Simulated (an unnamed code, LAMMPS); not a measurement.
# Aqueous K+ and HSO4-, 6.0 mol of salt per kg of water at 300 K (173 atoms) in motion, part 3 of 3

Aim: follow aqueous K+ and HSO4-, 6.0 mol of salt per kg of water at 300 K (173 atoms) for a short time with forces from DFT, then look at structure and electrons in the last frame.

unnamed code; Kohn-Sham DFT, revPBE+D3(BJ), PAW (set soft_2), plane waves.

The cell: 66 O, 5 S, 97 H and 5 K. The network of contacts between molecules at the start is that of the classical potential that made the cell. The concentration wasn't checked against solubility and may exceed it. The density was typed from a rule of thumb and may lie off the real one at this temperature. Only the Γ point is sampled, in a cell whose shortest periodic width is 12 Å.

So far. Step 4 (Dynamics at 300 K): Over the second half of 110 fs the temperature averages 308 K with swings of 16 K r.m.s. From first frame to last H has the largest mean square displacement, 0.34 Å² at the end; the farthest move is 1.32 Å. The run spans 0.11 ps, too short for its means to be equilibrium values.

**6. Single point at the last frame**

The last frame is solved once more, with the analyses that the dynamics left out.

input.yaml reads:

```yaml
crystal:
  lattice:
    - [12.06008, 0.0, 0.0]
    - [0.0, 12.06008, 0.0]
    - [0.0, 0.0, 12.06008]
  atoms:
    - { symbol: O, position: [0.86508, 0.55303, 0.83691] }
    - { symbol: S, position: [0.84239, 0.68444, 0.82087] }
    - { symbol: O, position: [0.8986, 0.71655, 0.72277] }
    - { symbol: O, position: [0.7179, 0.68465, 0.81588] }
    - { symbol: O, position: [0.88159, 0.74547, 0.91821] }
    - { symbol: H, position: [0.94601, 0.54843, 0.86928] }
    - { symbol: O, position: [0.52007, 0.59339, 0.70445] }
    - { symbol: S, position: [0.54295, 0.63525, 0.57787] }
    - { symbol: O, position: [0.54743, 0.75772, 0.58798] }
    - { symbol: O, position: [0.64973, 0.59171, 0.53802] }
    - { symbol: O, position: [0.44536, 0.59132, 0.51693] }
    - { symbol: H, position: [0.57488, 0.63296, 0.75043] }
    - { symbol: O, position: [0.8958, 0.17514, 0.1794] }
    - { symbol: S, position: [0.94797, 0.19612, 0.05657] }
    - { symbol: O, position: [0.93219, 0.09111, 0.99637] }
    - { symbol: O, position: [0.88821, 0.28983, 0.00502] }
    - { symbol: O, position: [0.07069, 0.21052, 0.0758] }
    - { symbol: H, position: [0.94708, 0.20938, 0.23254] }
    - { symbol: O, position: [0.06961, 0.25628, 0.53605] }
    - { symbol: S, position: [0.10689, 0.2277, 0.41721] }
    - { symbol: O, position: [0.18557, 0.31481, 0.3768] }
    - { symbol: O, position: [0.14891, 0.11117, 0.41963] }
    - { symbol: O, position: [0.00336, 0.23848, 0.34655] }
    - { symbol: H, position: [0.00125, 0.20295, 0.55788] }
    - { symbol: O, position: [0.47993, 0.26138, 0.80637] }
    - { symbol: S, position: [0.60397, 0.24296, 0.85752] }
    - { symbol: O, position: [0.67778, 0.18682, 0.77641] }
    - { symbol: O, position: [0.63179, 0.35716, 0.88151] }
    - { symbol: O, position: [0.58332, 0.16987, 0.95405] }
    - { symbol: H, position: [0.44725, 0.19134, 0.78894] }
    - { symbol: O, position: [0.09399, 0.66953, 0.60193] }
    - { symbol: H, position: [0.15166, 0.67318, 0.65729] }
    [... 135 atom lines left out ...]
    - { symbol: H, position: [0.43241, 0.20703, 0.06971] }
    - { symbol: K, position: [0.63789, 0.20519, 0.16005] }
    - { symbol: K, position: [0.73791, 0.43331, 0.69616] }
    - { symbol: K, position: [0.66674, 0.84414, 0.97569] }
    - { symbol: K, position: [0.14473, 0.4437, 0.70552] }
    - { symbol: K, position: [0.74484, 0.85215, 0.60364] }
kpoints:
  mp_grid: { grid: [1, 1, 1] }
hamiltonian:
  xc: revpbe
  dispersion: d3bj
scf:
  occupations: { method: fixed }
output:
  forces: true
  stress: true
  populations: true
  dos:
    method: { smearing: { sigma: 0.15 } }
    de: 0.1
    projected: { site_lists: { H: [H], K: [K], O: [O], S: [S] } }
  eigenvalues: true
  write_density: true
  write_potential: true
  volumetric_format: npy
```

Run with:

```console
dft run input.yaml --threads 4 --pin off --max-ram 8192MiB --backend cpu --events-out ev --progress --plain --runs-dir out
```

Numbers of over 12 decimals in the logs are rounded to 6 here.

Log:

```text
[...]
Crystal: 173 atoms, lattice volume = 1754.085 Å³
Basis set: ecut = 420 eV, 34457 PW (Γ), exchange–correlation on 162×162×162 points (8 copies of the dense FFT grid, shifted against one another)
Bands: 457, of which v1, the nominal top of the filled ones, is band 284 counted from 1 (283 counted from 0)
Symmetry: 1 space group operations
[...]
k-points: 1
[...]
SCF iter   1: F=—  HF=-51348.462401 eV  |F-HF|=—  |Δ(HF+E_count)|=         —  Δρ=4.19e-3  dr2=3.15e-1  ethr=1.77e-3  ⟨swp⟩=4.0  Hψ=1743  notcnv=0  defer=168
[...]
SCF iter   9: F=-51348.309611 eV  HF=-51348.309611 eV  |F-HF|=9.98e-8  |Δ(HF+E_count)|=   1.51e-7  Δρ=2.35e-6  dr2=7.87e-8  ethr=1.76e-11  ⟨swp⟩=23.0  Hψ=4746  notcnv=0
SCF 1 converged in 9 iterations: F = -51348.309611 eV  dr2 = 7.87e-8
[...]
SCF converged after 9 iterations
Free energy (F): -51348.309611 eV
[...]
Internal energy: -51348.309611 eV  (E = F + TS)
E sigma→0 (E₀):  -51348.309611 eV
Fermi energy:    -0.328077 eV
[...]
--- Forces (eV/Å), atoms counted from 1 ---
  atom   1  O      0.86593349     0.49080279     0.87190753
  atom   2  S     -0.95274028    -0.37611493     3.28177923
  atom   3  O      0.82176845     0.87996531    -2.99640770
  atom   4  O     -0.02578440     0.05412757    -0.63759789
  atom   5  O     -0.09261111    -0.35279717     0.15728981
  atom   6  H     -0.35336573    -0.31528722    -0.38583435
  atom   7  O      0.29940624    -0.28686509    -0.06529668
  atom   8  S     -0.71061813     0.58406533    -0.79695855
  atom   9  O     -0.22609343    -0.07405679    -0.14203895
  atom  10  O      0.05497096    -0.27402546     0.28136753
  atom  11  O      0.94832332     0.44201889     0.50270982
  atom  12  H      0.07228178    -0.02665787     0.07292660
  atom  13  O     -0.48619525     0.15449473    -1.46273748
  atom  14  S      1.19090259    -0.27659500    -0.48298428
[...]
atom 172  K     -0.09713699    -0.04723498    -0.22115527
  atom 173  K      0.22177599     0.30240163     0.23308256
  max |Σ_I F_I| component: 2.32e-4 eV/Å
--- Stress (GPa, compression-positive) ---
       -0.940680       0.084681      -0.056802
        0.084681       1.268987      -0.205472
       -0.056801      -0.205472       1.375398
  P = ⅓ Tr σ = 0.5679 GPa (5.679 kbar)
--- Band table (eV) ---
[...]
--- Löwdin populations: 173 sites ---
  site symbol       q [e]
     0      O      6.6824
     1      S      3.5520
     2      O      6.7639
[...]
172      K      8.1615
  spilling = 0.012693 (of n_electrons = 568.000000)
```

It took 39 s on 4 threads of Arm Neoverse V1, shared host; peak memory 2.4 GiB; 2.5 min of CPU time.

Read from the output:

```yaml
free_energy: -51348.3096 eV
free_energy_per_atom: -296.8110 eV/atom
scf_cycles: 9
pressure: 0.5679 GPa
r_m_s_force_component: 0.7244 eV/Å
longest_force: 3.438 eV/Å
fermi_energy: -0.3281 eV
spacing_of_highest_filled_and_lowest_empty_level: 4.402 eV
spilling_of_the_projection: 0.01269
```

Length of the force by element:

| element | coordination | atoms | mean length of the force (eV/Å) | spread | least | most |
| --- | --- | --- | --- | --- | --- | --- |
| H | all | 97 | 0.893 | 0.495 | 0.106 | 2.44 |
| K | all | 5 | 0.274 | 0.117 | 0.0806 | 0.442 |
| O | all | 66 | 1.30 | 0.646 | 0.277 | 3.23 |
| S | all | 5 | 2.33 | 0.934 | 1.22 | 3.44 |

Löwdin charges by element (they lack the spilled electrons, 0.042 e an atom on average):

| element | coordination | atoms | mean charge (e) | spread | least | most |
| --- | --- | --- | --- | --- | --- | --- |
| H | all | 97 | 0.390 | 0.012 | 0.363 | 0.430 |
| K | all | 5 | 0.843 | 0.0063 | 0.834 | 0.852 |
| O | all | 66 | -0.713 | 0.0409 | -0.823 | -0.645 |
| S | all | 5 | 2.43 | 0.0155 | 2.40 | 2.45 |

Density of states as counts of states in windows of 1 eV (from the Fermi level), total and the larger projections:

| from (eV) | to (eV) | total | O p | H s | O s | K p |
| --- | --- | --- | --- | --- | --- | --- |
| -14 | -12 | 0.0 | 0.0 | 0.0 | 0.0 | 0.0 |
| -12 | -11 | 28.4 | 0.4 | 0.1 | 0.1 | 27.8 |
| -11 | -10 | 6.6 | 2.3 | 0.5 | 1.1 | 1.7 |
| -10 | -9 | 5.0 | 2.4 | 0.5 | 1.1 | 0.0 |
| -9 | -8 | 4.6 | 2.9 | 0.9 | 0.3 | 0.0 |
| -8 | -7 | 40.4 | 27.1 | 10.3 | 1.3 | 0.1 |
| -7 | -6 | 60.5 | 41.4 | 14.1 | 2.3 | 0.1 |
| -6 | -5 | 23.4 | 16.0 | 2.2 | 2.8 | 0.0 |
| -5 | -4 | 32.0 | 24.8 | 2.7 | 3.6 | 0.0 |
| -4 | -3 | 54.7 | 46.0 | 2.7 | 4.5 | 0.1 |
| -3 | -2 | 47.3 | 43.2 | 0.7 | 1.6 | 0.0 |
| -2 | -1 | 81.9 | 80.0 | 0.4 | 0.3 | 0.1 |
| -1 | 0 | 39.8 | 39.2 | 0.1 | 0.1 | 0.0 |
| 0 | 1 | 1.3 | 1.3 | 0.0 | 0.0 | 0.0 |
| 1 | 4 | 0.0 | 0.0 | 0.0 | 0.0 | 0.0 |
| 4 | 5 | 2.0 | 0.1 | 0.9 | 0.5 | 0.0 |

With fixed occupations the program's Fermi level is the highest filled level; weight inside the gap is the broadening of levels at its edges.

Between -26 and -14 eV lie 132 more states.

The levels nearest the highest filled one (over half full), pooled over k-points and spins:

| level less the highest filled one (eV) | occupation |
| --- | --- |
| -0.691 | 2 |
| -0.65 | 2 |
| -0.525 | 2 |
| -0.516 | 2 |
| -0.421 | 2 |
| 0 | 2 |
| 4.40 | 0 |
| 5.58 | 0 |
| 5.61 | 0 |
| 5.82 | 0 |
| 5.86 | 0 |
| 6.02 | 0 |

Valence density in the ac plane at fractional y = 0.196, with atoms of S and O and H and K within 0.2 Å of it. It is the smooth field of the valence electrons, not physical close to the nuclei.

Values in e/Å³, 13 rows by 16 columns, each cell a mean:
```
0.1 0.1 0.0 0.0 0.0 0.0 0.0 0.1 0.9 3.7 0.8 0.0 0.0 0.1 0.2 0.2
0.0 0.0 0.0 0.1 0.0 0.0 0.0 0.2 0.5 1.4 0.9 0.2 0.0 0.0 0.0 0.0
0.0 0.0 0.1 0.6 0.5 0.0 0.2 1.2 0.5 0.7 3.3 2.8 0.2 0.0 0.0 0.0
0.0 0.0 0.2 1.6 1.4 0.1 0.1 0.2 0.1 0.1 1.4 1.3 0.1 0.0 0.2 0.1
0.1 0.0 0.2 0.6 0.3 0.1 0.4 1.0 0.2 0.0 0.0 0.1 0.0 0.3 1.7 1.0
0.8 0.5 0.1 0.0 0.0 0.1 1.9 4.8 0.8 0.0 0.0 0.0 0.0 0.2 0.6 0.6
0.4 0.8 0.4 0.1 0.0 0.0 0.2 0.5 0.1 0.0 0.0 0.0 0.0 0.0 0.0 0.1
0.7 1.0 1.0 0.2 0.0 0.2 0.3 0.2 0.3 0.3 0.1 0.0 0.0 0.0 0.0 0.3
1.7 0.5 0.3 0.1 0.0 0.2 0.8 0.6 0.3 0.2 0.1 0.0 0.0 0.0 0.1 0.9
0.2 0.1 0.0 0.0 0.0 0.0 0.2 0.1 0.0 0.1 0.3 0.1 0.0 0.1 0.5 0.6
0.1 0.1 0.0 0.0 0.0 0.1 0.2 0.0 0.1 1.6 3.3 0.8 0.1 1.0 4.2 1.1
1.8 3.1 0.3 0.0 0.1 0.7 1.0 0.3 0.1 0.9 2.0 0.4 0.0 0.3 1.3 0.9
1.5 2.2 0.3 0.0 0.0 0.2 0.4 0.2 0.2 0.5 0.2 0.0 0.0 0.2 0.7 0.7
```
Columns run along a (12.1 Å), rows up along c (12.1 Å). Atoms in or near the plane, at fractional coordinates: S at (0.95, 0.06), O at (0.07, 0.08), H at (0.95, 0.23), H at (0.00, 0.56), O at (0.68, 0.78), H at (0.45, 0.79), H at (0.24, 0.78), O at (0.45, 0.58), H at (0.43, 0.07), K at (0.64, 0.16).

Electrostatic potential energy in the ac plane at fractional y = 0.196, with atoms of S and O and H and K within 0.2 Å of it. With pseudopotentials it is smooth inside the atoms' cores, unlike the true potential.

Values in eV, 13 rows by 16 columns, each cell a mean:
```
  4   6   6   6   6   6   5   5  -4 -36  -4   5   6   6   3   0
  6   6   6   6   5   5   4   3  -3 -31 -17   3   6   6   6   6
  6   6   6  -8  -5   4  -3 -21  -2 -13 -32 -21   5   6   5   5
  6   5   3 -16 -11   6   3   1   4   4  -8  -7   5   6   5   5
  4   5  -2  -8   4   5   1  -4   5   5   5   5   4   2 -16  -4
-17   1   4   4   5   4 -15 -36  -4   4   5   5   4   2  -1  -8
 -3 -12  -6   4   5   5   5   2   4   5   5   5   5   5   5   3
 -7 -37 -28   1   4  -2   0   4  -5   1   5   5   5   6   6   4
-15  -7  -4   4   5   1  -3   1  -2   2   5   5   5   6   6  -3
  4   6   6   6   6   4   3   5   4   1  -2   2   5   5  -3 -12
  4   6   6   6   6   6   5   5   2 -21 -36 -10   4  -4 -37 -13
-18 -22   4   6   6   0 -10  -5   2 -12 -24  -5   4   2 -23 -27
-19 -15   4   6   6   5  -3  -5   4   0   3   4   5   3 -24 -34
```
Columns run along a (12.1 Å; values clipped at the 3rd and 97th percentile), rows up along c (12.1 Å). Atoms in or near the plane, at fractional coordinates: S at (0.95, 0.06), O at (0.07, 0.08), H at (0.95, 0.23), H at (0.00, 0.56), O at (0.68, 0.78), H at (0.45, 0.79), H at (0.24, 0.78), O at (0.45, 0.58), H at (0.43, 0.07), K at (0.64, 0.16).

Mean Löwdin charges: H +0.39, K +0.84, O -0.71, S +2.43 e (they miss 1.3 % of the electrons, so they add up to more than the cell's charge). The largest share in the top eV of filled states is O p (99 % of the projected weight), and in the lowest eV of empty states H s (46 % of the projected weight).

A closer look about O23, picked at random: 10 atoms, nearest first, numbered in the order of the input, with positions taken from that point.

| atom | x | y | z | distance (Å) | bonds | Löwdin charge (e) | Fx | Fy | Fz (eV/Å) |
| --- | --- | --- | --- | --- | --- | --- | --- | --- | --- |
| O23 | 0.00 | 0.00 | 0.00 | 0.00 | 1 | -0.77 | 0.72 | -0.30 | 0.90 |
| S20 | 1.25 | -0.13 | 0.85 | 1.52 | 4 | 2.43 | -0.37 | -0.34 | -3.22 |
| H18 | -0.68 | -0.35 | -1.37 | 1.57 | 1 | 0.40 | 0.53 | -0.06 | 0.77 |
| H47 | -1.23 | 1.09 | 0.22 | 1.66 | 1 | 0.39 | 0.28 | 0.53 | 0.68 |
| O21 | 2.20 | 0.92 | 0.36 | 2.41 | 1 | -0.75 | 0.00 | -1.23 | 1.43 |
| O19 | 0.80 | 0.21 | 2.29 | 2.43 | 2 | -0.67 | -0.32 | 0.23 | 1.03 |
| O22 | 1.76 | -1.54 | 0.88 | 2.49 | 1 | -0.78 | 0.03 | 1.21 | -0.23 |
| O13 | -1.30 | -0.76 | -2.02 | 2.52 | 3 | -0.68 | -0.49 | 0.15 | -1.46 |
| H24 | -0.03 | -0.43 | 2.55 | 2.58 | 1 | 0.38 | 0.10 | 0.32 | 0.67 |
| O46 | -1.97 | 1.72 | 0.46 | 2.65 | 2 | -0.69 | -0.96 | 0.47 | 0.15 |

The column of bonds counts only the pairs H-O within 1.21 Å, O-K within 3.15 Å, O-S within 2.09 Å; other neighbours, such as metal atoms beside each other in a compound, aren't counted, and periodic images can show an atom twice.

**7. Outcome**

| Item | Value |
| --- | --- |
| mean temperature, second half | 307.6 K |
| temperature swing, second half | 16.47 K |
| free energy per atom | -296.8110 eV/atom |
| pressure | 0.5679 GPa |
| r.m.s. force component | 0.7244 eV/Å |
| gap (highest filled to lowest empty level) | 4.402 eV |
| wall time of the 3 DFT runs | 48 min |

In words: Over the second half of 110 fs the temperature averages 308 K with swings of 16 K r.m.s. The run spans 0.11 ps, too short for its means to be equilibrium values. The 46 water molecules hold 2.57 hydrogen bonds each to other water on average, with a mean O–O distance of 2.84 Å. Between filled and empty levels lie 4.40 eV (at Γ alone); a semilocal functional tends to put such gaps too low. In a disordered cell it changes from sample to sample and from frame to frame.

Caveats: The pressure of a single frame lacks the kinetic term, about 0.42 GPa here.

[Logs are printed without paths, hosts, clocks, repeated set-up lines and the standing remarks that a program may print on its own settings, such as how far it seeks lower states.]

[Hosts, paths, dates, database ids (printed as entryN), source tags and the programs' standing remarks are cut or masked in the printed files.]
